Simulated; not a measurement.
# C(110) slab, H on both faces (180 atoms): cheaper and dearer calculations compared, part 2 of 3

Aim: see how far forces, energy and gap of C(110) slab, H on both faces (180 atoms) move when the settings change, and what each change costs. A setting counts as converged where the r.m.s. difference of forces stays under 1 % of the r.m.s. force.

Kohn-Sham DFT, PBE+D3(BJ), PAW (set soft_2), plane waves.

The cell: 120 C and 60 H. Beside vacuum, support functions can miss their usual error bounds without a warning. Only the Γ point is sampled, in a cell whose shortest periodic width is 11 Å.

So far. Step 3 (Support functions low): Forces differ from the reference by 4.3 meV/Å r.m.s., 0.42 % of their size, within a tolerance of 1 %; the energy by -3.8 meV/atom. It took 1.9 min and 11 cycles; the reference's time can't be set against it, since the two runs asked for unlike analyses. Step 4 (Functional r2SCAN+D3(BJ) (500 eV)): Forces differ from the reference by 94 meV/Å r.m.s., 9.1 % of their size; the gap by +0.46 eV.

### 5. Isolated slab (cell lengthened by the program)

Periodic images along the normal couple through the vacuum; this run cuts them off.

This step: Kohn-Sham DFT, PBE+D3(BJ), PAW (set soft_2), plane waves.

Input file input.yaml:

```yaml
crystal:
  lattice:
    - [12.61125, 0.0, 0.0]
    - [0.0, 10.701, 0.0]
    - [0.0, 0.0, 15.56334]
  atoms:
    [... the 180 atom lines of step 2 ...]
  periodic: [true, true, false]
kpoints:
  mp_grid: { grid: [1, 1, 1] }
hamiltonian:
  xc: pbe
  dispersion: d3bj
scf:
  occupations: { method: fixed }
output:
  forces: true
  populations: true
  dos:
    method: { smearing: { sigma: 0.08 } }
    de: 0.1
    projected:
      site_lists:
        C: [C]
        H: [H]
        hydrogen: [120, 121, 122, 123, 124, 125, 126, 127, 128, 129, 130, 131, 132, 133, 134, 135, 136, 137, 138, 139, 140, 141, 142, 143, 144, 145, 146, 147, 148, 149, 150, 151, 152, 153, 154, 155, 156, 157, 158, 159, 160, 161, 162, 163, 164, 165, 166, 167, 168, 169, 170, 171, 172, 173, 174, 175, 176, 177, 178, 179]
  eigenvalues: true
  write_density: true
  write_potential: true
  volumetric_format: npy
```

Launch:

```bash
dft run input.yaml --threads 4 --pin off --max-ram 8192MiB --backend cpu --events-out ev --progress --plain --runs-dir out
```

Numbers of over 12 decimals in the logs are rounded to 6 here.

The log of the run:

```text
Warning: crystal.periodic: the lattice vector that does not repeat stood 0.000° off the slab's normal, 15.563 Å along it as the deck builds it. The run solves the slab on a vector along the normal, 35.126 Å long, with every atom where it was (on the deck's vector they left 9.90 Å outside them, and the widest stretch free of ions among them is 1.19 Å). [...]
crystal.periodic: the lattice vector that does not repeat stood 0.000° off the slab's normal, 15.563 Å along it as the deck builds it. The run solves the slab on a vector along the normal, 35.126 Å long, with every atom where it was (on the deck's vector they left 9.90 Å outside them, [...]
[...]
Crystal: 180 atoms, lattice volume = 4740.409 Å³
Basis set: ecut = 420 eV, 92645 PW (Γ), exchange–correlation on 180×144×480 points (8 copies of the dense FFT grid, shifted against one another)
Bands: 450, of which v1, the nominal top of the filled ones, is band 270 counted from 1 (269 counted from 0)
Symmetry: 1 space group operations
[...]
k-points: 1
[...]
SCF iter   1: F=—  HF=-31077.225688 eV  |F-HF|=—  |Δ(HF+E_count)|=         —  Δρ=3.04e-3  dr2=9.20e-1  ethr=1.77e-3  ⟨swp⟩=6.0  Hψ=2109  notcnv=0  defer=178
[...]
SCF iter   8: F=—  HF=-31077.057916 eV  |F-HF|=—  |Δ(HF+E_count)|=   2.80e-6  Δρ=2.67e-6  dr2=2.26e-7  ethr=2.75e-10  ⟨swp⟩=3.0  Hψ=672  notcnv=0  defer=178
SCF iter   9: F=-31077.057916 eV  HF=-31077.057916 eV  |F-HF|=4.79e-9  |Δ(HF+E_count)|=   3.06e-7  Δρ=7.72e-7  dr2=3.14e-8  ethr=1.85e-11  ⟨swp⟩=70.0  Hψ=8969  notcnv=0
SCF 1 converged in 9 iterations: F = -31077.057916 eV  dr2 = 3.14e-8
[...]
SCF converged after 9 iterations
Free energy (F): -31077.057916 eV
[...]
Internal energy: -31077.057916 eV  (E = F + TS)
E sigma→0 (E₀):  -31077.057916 eV
Fermi energy:    -3.344005 eV
[...]
Σ components = -31077.057916   (vs F -31077.057916, Δ=0.00e0)
--- Forces (eV/Å), atoms counted from 1 ---
  atom   1  C      1.31946061    -0.65793872     1.78244942
  atom   2  C     -0.04444109     1.15440922     0.54029742
  atom   3  C      0.24634798     1.19775144    -0.65968389
  atom   4  C     -2.06711809    -0.17710991    -0.04618763
[...]
atom 180  H      0.05743645     0.77812978    -0.82792425
  max |Σ_I F_I| component: 9.21e-5 eV/Å
--- Band table (eV) ---
[...]
° read free of the cell's end (the report's vacuum.weakly_bound_levels)
  °? not known for the slab's own: over its row's bound_up_to_ev there, or no deeper under its free states than its continued_xc_part_ev in size
--- Löwdin populations: 180 sites ---
  site symbol       q [e]
     0      C      4.1236
     1      C      4.1180
     2      C      3.9809
[...]
179      H      0.8642
  spilling = 0.005577 (of n_electrons = 540.000000)
```

Run time: 2 min. Hardware: 4 threads of Arm Neoverse V2, shared host; peak memory 5.5 GiB.

The program notes that it set the height of the cell itself.

Forces differ from the reference by 0.18 meV/Å r.m.s., 0.018 % of their size; the energy by +0.32 meV/atom and the gap by -0.076 eV. It took 2.6 times the reference's time (shared host, so rough).

The run gave:

- free energy: -31077.0579 eV
- free energy per atom: -172.6503 eV/atom
- SCF cycles: 9
- r.m.s. force component: 1.025 eV/Å
- longest force: 5.068 eV/Å
- Fermi energy: -3.344 eV
- gap (highest filled to lowest empty level): 2.244 eV
- potential 4.5 Å over the upper face: 3.355 eV
- potential 4.5 Å under the lower face: 3.333 eV
- spilling of the projection: 0.005577

Length of the force by element:

| element | coordination | atoms | mean length of the force (eV/Å) | spread | least | most |
| --- | --- | --- | --- | --- | --- | --- |
| C | all | 120 | 1.88 | 0.837 | 0.514 | 5.07 |
| H | all | 60 | 0.824 | 0.549 | 0.196 | 3.04 |

Löwdin charges by element (they lack the spilled electrons, 0.017 e an atom on average):

| element | coordination | atoms | mean charge (e) | spread | least | most |
| --- | --- | --- | --- | --- | --- | --- |
| C | all | 120 | -0.0501 | 0.0696 | -0.142 | 0.0232 |
| H | all | 60 | 0.150 | 0.0111 | 0.127 | 0.178 |

By region:

```csv
region,atoms,mean length of the force (eV/Å)
slab,120,1.88
hydrogen,60,0.824
```

States in the cell by windows of 1 eV, zero at the Fermi level; the larger projections on atomic orbitals stand beside the total:

| from (eV) | to (eV) | total | C p | H s | hydrogen | C s |
| --- | --- | --- | --- | --- | --- | --- |
| -18 | -17 | 12.0 | 3.8 | 0.9 | 0.9 | 7.3 |
| -17 | -16 | 20.0 | 7.1 | 0.9 | 0.9 | 11.8 |
| -16 | -15 | 18.0 | 6.4 | 1.0 | 1.0 | 10.4 |
| -15 | -14 | 30.6 | 10.3 | 2.1 | 2.1 | 18.1 |
| -14 | -13 | 2.2 | 0.9 | 0.1 | 0.1 | 1.2 |
| -13 | -12 | 24.5 | 11.3 | 2.2 | 2.2 | 10.9 |
| -12 | -11 | 30.7 | 18.4 | 2.4 | 2.4 | 9.7 |
| -11 | -10 | 15.9 | 10.2 | 1.5 | 1.5 | 4.1 |
| -10 | -9 | 40.1 | 22.3 | 5.4 | 5.4 | 12.1 |
| -9 | -8 | 12.4 | 10.9 | 1.3 | 1.3 | 0.1 |
| -8 | -7 | 46.4 | 35.9 | 5.2 | 5.2 | 5.0 |
| -7 | -6 | 41.6 | 32.8 | 5.2 | 5.2 | 3.4 |
| -6 | -5 | 64.0 | 53.0 | 7.4 | 7.4 | 3.4 |
| -5 | -4 | 49.8 | 42.9 | 4.6 | 4.6 | 2.2 |
| -4 | -3 | 52.3 | 45.7 | 5.5 | 5.5 | 1.0 |
| -3 | -2 | 27.0 | 24.4 | 2.1 | 2.1 | 0.5 |
| -2 | -1 | 28.3 | 25.9 | 2.0 | 2.0 | 0.3 |
| -1 | 0 | 3.7 | 3.3 | 0.4 | 0.4 | 0.0 |
| 0 | 1 | 0.4 | 0.4 | 0.0 | 0.0 | 0.0 |
| 1 | 2 | 0.0 | 0.0 | 0.0 | 0.0 | 0.0 |
| 2 | 3 | 4.9 | 0.5 | 1.1 | 1.1 | 0.4 |
| 3 | 4 | 19.1 | 1.8 | 3.5 | 3.5 | 1.4 |
| 4 | 5 | 39.6 | 3.6 | 4.8 | 4.8 | 3.1 |

The curve was stored every 0.10 eV, coarse against its broadening of 0.08 eV, so these counts are rough.

With fixed occupations the program's Fermi level is the highest filled level; weight inside the gap is the broadening of levels at its edges.

Between -21 and -18 eV lie 20 more states.

The levels nearest the highest filled one (over half full), pooled over k-points and spins:

```csv
level less the highest filled one (eV),occupation
-1.35,2
-1.32,2
-1.10,2
-1.04,2
-0.715,2
0,2
2.24,0
2.61,0
3.08,0
3.09,0
3.31,0
3.33,0
```

Planar average of the electrostatic potential energy along the normal, with the Fermi level as zero, after a running mean with a triangular window 4 Å wide at its base:

```
height (Å)  potential energy (eV)
       0.0                   3.33
       1.0                   3.33
       2.0                   3.32
       2.9                   3.18
       4.0                   1.45
       5.0                  -3.44
       6.0                  -8.68
       7.0                 -10.67
       8.0                 -10.59
       8.9                 -10.08
      10.0                  -7.07
      11.0                  -1.34
      12.0                   2.50
      13.0                   3.32
      14.1                   3.35
      14.9                   3.36
      16.0                   3.36
      17.0                   3.36
      18.0                   3.36
      19.0                   3.36
      20.1                   3.36
      20.9                   3.36
      22.0                   3.36
      23.0                   3.36
      24.0                   3.35
      25.0                   3.35
      26.1                   3.34
      26.9                   3.33
      28.0                   3.33
      29.0                   3.33
      30.0                   3.33
      31.0                   3.33
      32.1                   3.33
      32.9                   3.33
      34.0                   3.33
      35.0                   3.33
```

### 6. Cutoff 600 eV

The basis is enlarged, to see how much basis error the reference still holds. It goes from 420 to 600 eV.

input.yaml: that of step 5 with these lines changed.

```diff
@@ -7,3 +7,2 @@
     [... the 180 atom lines of step 2 ...]
-  periodic: [true, true, false]
 kpoints:
@@ -19,3 +18,3 @@
   dos:
-    method: { smearing: { sigma: 0.08 } }
+    method: { smearing: { sigma: 0.1 } }
     de: 0.1
@@ -27,4 +26,3 @@
   eigenvalues: true
-  write_density: true
-  write_potential: true
-  volumetric_format: npy
+basis:
+  ecutwfc: "600 eV"
```

The log of the run:

```text
[...]
Crystal: 180 atoms, lattice volume = 2100.319 Å³
Basis set: ecut = 600 eV, 70075 PW (Γ), exchange–correlation on 216×180×250 points (8 copies of the dense FFT grid, shifted against one another)
Bands: 450, of which v1, the nominal top of the filled ones, is band 270 counted from 1 (269 counted from 0)
Symmetry: 1 space group operations
[...]
k-points: 1
[...]
SCF iter   1: F=—  HF=-31077.893604 eV  |F-HF|=—  |Δ(HF+E_count)|=         —  Δρ=4.65e-3  dr2=9.00e-1  ethr=1.77e-3  ⟨swp⟩=5.0  Hψ=1885  notcnv=0  defer=178
[...]
SCF iter   7: F=—  HF=-31077.697626 eV  |F-HF|=—  |Δ(HF+E_count)|=   4.69e-9  Δρ=2.98e-6  dr2=1.54e-7  ethr=7.68e-10  ⟨swp⟩=2.0  Hψ=538  notcnv=0  defer=178
SCF iter   8: F=-31077.697626 eV  HF=-31077.697626 eV  |F-HF|=1.47e-9  |Δ(HF+E_count)|=   9.23e-8  Δρ=8.75e-7  dr2=1.64e-8  ethr=1.85e-11  ⟨swp⟩=26.0  Hψ=4533  notcnv=0
SCF 1 converged in 8 iterations: F = -31077.697626 eV  dr2 = 1.64e-8
[...]
SCF converged after 8 iterations
Free energy (F): -31077.697626 eV
[...]
Internal energy: -31077.697626 eV  (E = F + TS)
E sigma→0 (E₀):  -31077.697626 eV
Fermi energy:    2.329268 eV
[...]
Σ components = -31077.697626   (vs F -31077.697626, Δ=0.00e0)
--- Forces (eV/Å), atoms counted from 1 ---
  atom   1  C      1.31920967    -0.65099902     1.77635671
  atom   2  C     -0.04409579     1.14806919     0.53398099
  atom   3  C      0.24620596     1.19804734    -0.65879572
  atom   4  C     -2.06767884    -0.17696897    -0.04557557
[...]
atom 180  H      0.05730495     0.78171458    -0.83177954
  max |Σ_I F_I| component: 6.67e-5 eV/Å
--- Band table (eV) ---
[...]
--- Löwdin populations: 180 sites ---
  site symbol       q [e]
     0      C      4.1236
     1      C      4.1180
     2      C      3.9809
[...]
179      H      0.8643
  spilling = 0.005574 (of n_electrons = 540.000000)
```

Run time: 73 s. Hardware: 4 threads; peak memory 4.2 GiB.

Forces differ from the reference by 3.7 meV/Å r.m.s., 0.36 % of their size, within a tolerance of 1 %; the energy by -3.2 meV/atom. It took 73 s and 8 cycles; the reference's time can't be set against it, since the two runs asked for unlike analyses.

### 7. With basis.ecutwfc = "400 eV"

Changed here: basis.ecutwfc = "400 eV".

input.yaml: that of step 6 with these lines changed.

```diff
@@ -18,3 +18,3 @@
   dos:
-    method: { smearing: { sigma: 0.1 } }
+    method: { smearing: { sigma: 0.08 } }
     de: 0.1
@@ -27,2 +27,2 @@
 basis:
-  ecutwfc: "600 eV"
+  ecutwfc: "400 eV"
```

The log of the run:

```text
Warning: basis.ecutwfc = 400 eV is below the records' recommended 420 eV, and the density's cutoff is lower with it unless basis.ecutrho_ratio is high enough to keep the records' density cutoff: compare with a run at a higher cutoff
[...]
Crystal: 180 atoms, lattice volume = 2100.319 Å³
Basis set: ecut = 400 eV, 38145 PW (Γ), exchange–correlation on 180×144×216 points (8 copies of the dense FFT grid, shifted against one another)
Bands: 450, of which v1, the nominal top of the filled ones, is band 270 counted from 1 (269 counted from 0)
Symmetry: 1 space group operations
[...]
k-points: 1
[...]
SCF iter   1: F=—  HF=-31076.811194 eV  |F-HF|=—  |Δ(HF+E_count)|=         —  Δρ=4.60e-3  dr2=8.93e-1  ethr=1.77e-3  ⟨swp⟩=5.0  Hψ=1885  notcnv=0  defer=178
[...]
SCF iter   7: F=—  HF=-31076.623961 eV  |F-HF|=—  |Δ(HF+E_count)|=   8.46e-8  Δρ=2.86e-6  dr2=1.45e-7  ethr=7.46e-10  ⟨swp⟩=2.0  Hψ=538  notcnv=0  defer=178
SCF iter   8: F=-31076.623961 eV  HF=-31076.623961 eV  |F-HF|=2.04e-9  |Δ(HF+E_count)|=   8.94e-8  Δρ=8.44e-7  dr2=1.45e-8  ethr=1.85e-11  ⟨swp⟩=28.0  Hψ=4588  notcnv=0
SCF 1 converged in 8 iterations: F = -31076.623961 eV  dr2 = 1.45e-8
[...]
SCF converged after 8 iterations
Free energy (F): -31076.623961 eV
[...]
Internal energy: -31076.623961 eV  (E = F + TS)
E sigma→0 (E₀):  -31076.623961 eV
Fermi energy:    2.333418 eV
[...]
Σ components = -31076.623961   (vs F -31076.623961, Δ=0.00e0)
--- Forces (eV/Å), atoms counted from 1 ---
  atom   1  C      1.31976435    -0.66338024     1.78945760
  atom   2  C     -0.04497338     1.15960219     0.54806621
  atom   3  C      0.24649016     1.19741414    -0.65977927
  atom   4  C     -2.06722973    -0.17684256    -0.04623205
[...]
atom 180  H      0.05732912     0.77524613    -0.82407962
  max |Σ_I F_I| component: 5.62e-5 eV/Å
--- Band table (eV) ---
[...]
--- Löwdin populations: 180 sites ---
  site symbol       q [e]
     0      C      4.1237
     1      C      4.1181
     2      C      3.9809
[...]
179      H      0.8642
  spilling = 0.005581 (of n_electrons = 540.000000)
```

Run time: 42 s. Hardware: 4 threads; peak memory 2.6 GiB.

The program notes that the cutoff lies under the one recommended for these potentials.

Forces differ from the reference by 3.5 meV/Å r.m.s., 0.34 % of their size, within a tolerance of 1 %; the energy by +2.7 meV/atom.

### 8. Cost against change

Each row is set against the plane-wave reference (Kohn-Sham DFT, PBE+D3(BJ), PAW (set soft_2), plane waves; r.m.s. force component 1.03 eV/Å). Energies are set beside the reference only for runs with its functional, potentials and electron count. Times are for 4 threads of Arm Neoverse V2, shared host. The reference's time includes grids, which some other runs skip.

```csv
run,"Δ force, r.m.s. (meV/Å)",share of r.m.s. force (%),Δ energy (meV/atom),Δ gap (eV),cycles,time,host memory (GiB)
reference,-,-,-,-,8,48 s,2.7
support functions low,4.35,0.424,-3.75,9.0e-4,11,1.9 min,3.7
functional r2SCAN+D3(BJ) (500 eV),93.6,9.13,-,0.462,8,90 s,5.7
isolated slab (cell lengthened by the program),0.185,0.0181,0.318,-0.0761,9,2 min,5.5
cutoff 600 eV,3.72,0.363,-3.24,0.0018,8,73 s,4.2
basis.ecutwfc = "400 eV",3.48,0.339,2.73,-0.0022,8,42 s,2.6
```

### 9. The reference in detail

The comparisons rest on this run, so its electronic structure is set out here.

Length of the force by element:

| element | coordination | atoms | mean length of the force (eV/Å) | spread | least | most |
| --- | --- | --- | --- | --- | --- | --- |
| C | all | 120 | 1.88 | 0.837 | 0.515 | 5.07 |
| H | all | 60 | 0.824 | 0.549 | 0.196 | 3.04 |

Intrinsic-atomic-orbital charges by element:

```
element  coordination  atoms  mean charge (e)  spread  least    most
      C           all    120          -0.0707  0.0751  -0.17  0.0073
      H           all     60            0.141  0.0104  0.119   0.167
```

By region:

```csv
region,atoms,mean length of the force (eV/Å),net charge (e)
slab,120,1.88,-8.48
hydrogen,60,0.824,8.48
```

States in the cell by windows of 1 eV, zero at the Fermi level; the larger projections on atomic orbitals stand beside the total:

| from (eV) | to (eV) | total | C p | H s | hydrogen | C s |
| --- | --- | --- | --- | --- | --- | --- |
| -10 | -9 | 42.4 | 23.7 | 5.6 | 5.6 | 12.7 |
| -9 | -8 | 12.8 | 11.1 | 1.3 | 1.3 | 0.2 |
| -8 | -7 | 44.8 | 34.8 | 5.0 | 5.0 | 4.7 |
| -7 | -6 | 40.3 | 31.5 | 5.2 | 5.2 | 3.4 |
| -6 | -5 | 63.4 | 52.4 | 7.3 | 7.3 | 3.5 |
| -5 | -4 | 50.5 | 43.6 | 4.5 | 4.5 | 2.3 |
| -4 | -3 | 53.0 | 46.2 | 5.6 | 5.6 | 1.1 |
| -3 | -2 | 28.0 | 25.2 | 2.2 | 2.2 | 0.5 |
| -2 | -1 | 28.3 | 26.0 | 1.9 | 1.9 | 0.3 |
| -1 | 0 | 4.0 | 3.5 | 0.5 | 0.5 | 0.0 |
| 0 | 1 | 1.0 | 1.0 | 0.0 | 0.0 | 0.0 |
| 1 | 2 | 0.0 | 0.0 | 0.0 | 0.0 | 0.0 |
| 2 | 3 | 4.3 | 0.5 | 0.9 | 0.9 | 0.4 |
| 3 | 4 | 15.7 | 1.8 | 3.5 | 3.5 | 1.4 |
| 4 | 5 | 24.1 | 3.7 | 4.7 | 4.7 | 3.2 |

With fixed occupations the program's Fermi level is the highest filled level; weight inside the gap is the broadening of levels at its edges.

Between -21 and -10 eV lie 171 more states.

The levels nearest the highest filled one (over half full), pooled over k-points and spins:

```csv
level less the highest filled one (eV),occupation
-1.35,2
-1.32,2
-1.10,2
-1.04,2
-0.715,2
0,2
2.32,0
2.50,0
3.14,0
3.15,0
3.24,0
3.25,0
```

Planar average of the electrostatic potential energy along the normal, with the Fermi level as zero, after a running mean with a triangular window 4 Å wide at its base:

```csv
height (Å),potential energy (eV)
0.0,3.34
0.4,3.34
0.9,3.34
1.3,3.34
1.7,3.34
2.2,3.32
2.6,3.28
3.0,3.06
3.5,2.55
4.0,0.96
4.5,-0.89
4.9,-3.03
5.3,-5.43
5.8,-7.64
6.2,-8.98
6.6,-9.93
7.1,-10.61
7.5,-10.59
7.9,-10.54
8.4,-10.70
8.8,-10.28
9.2,-9.35
9.7,-8.20
10.1,-6.22
10.5,-3.79
11.0,-1.54
11.4,0.41
12.0,2.29
12.4,2.94
12.8,3.24
13.3,3.33
13.7,3.34
14.1,3.35
14.6,3.35
15.0,3.35
15.4,3.34
```

Electrostatic potential energy in the cb plane at fractional x = 0.000, with atoms of C and H within 0.2 Å of it. With pseudopotentials it is smooth inside the atoms' cores, unlike the true potential.

Values in eV, 13 rows by 16 columns, each cell a mean:
```
  6   6   6   6   5   3   0 -26   1 -12 -14   5   6   6   6   6
  6   6   6   6   5   5   3   3   3   3   4   5   6   6   6   6
  6   6   6   6   5  -9 -20   2 -23  -6   3   4   6   6   6   6
  6   6   6   6   1 -27 -30 -20 -33 -23 -25  -6   6   6   6   6
  6   6   6   6   3  -3  -4 -43  -2 -22 -26   4   6   6   6   6
  6   6   6   6   5   5   3   0   3   2   3   6   6   6   6   6
  6   6   6   6   6  -1  -8   3  -7   1   5   5   6   6   6   6
  6   6   6   6   4 -22 -39  -7 -43 -17 -11  -6   5   6   6   6
  6   6   6   6   1 -16  -8 -49  -9 -28 -33   1   6   6   6   6
  6   6   6   6   5   5   3  -8   3  -4  -4   5   6   6   6   6
  6   6   6   6   6   3   1   4   1   3   5   5   6   6   6   6
  6   6   6   6   5 -16 -32   0 -37 -13  -2   0   5   6   6   6
  6   6   6   6   0 -25 -20 -38 -20 -26 -34  -4   6   6   6   6
```
Columns run along c (15.6 Å; values clipped at the 3rd and 97th percentile), rows up along b (10.7 Å). Atoms in or near the plane, at fractional coordinates: C at (0.38, 0.08), C at (0.46, 0.00), C at (0.54, 0.09), C at (0.62, 0.00), C at (0.38, 0.42), C at (0.46, 0.33), C at (0.54, 0.42), C at (0.62, 0.33), C at (0.38, 0.75), C at (0.46, 0.66), C at (0.54, 0.75), C at (0.62, 0.67), H at (0.32, 0.03), H at (0.68, 0.06) and more.

[end of part 2 of 3]

[Logs are printed without paths, hosts, clocks, repeated set-up lines and the standing remarks that a program may print on its own settings, such as how far it seeks lower states.]

[Hosts, paths, dates, database ids (printed as entryN), source tags and the programs' standing remarks are cut or masked in the printed files.]
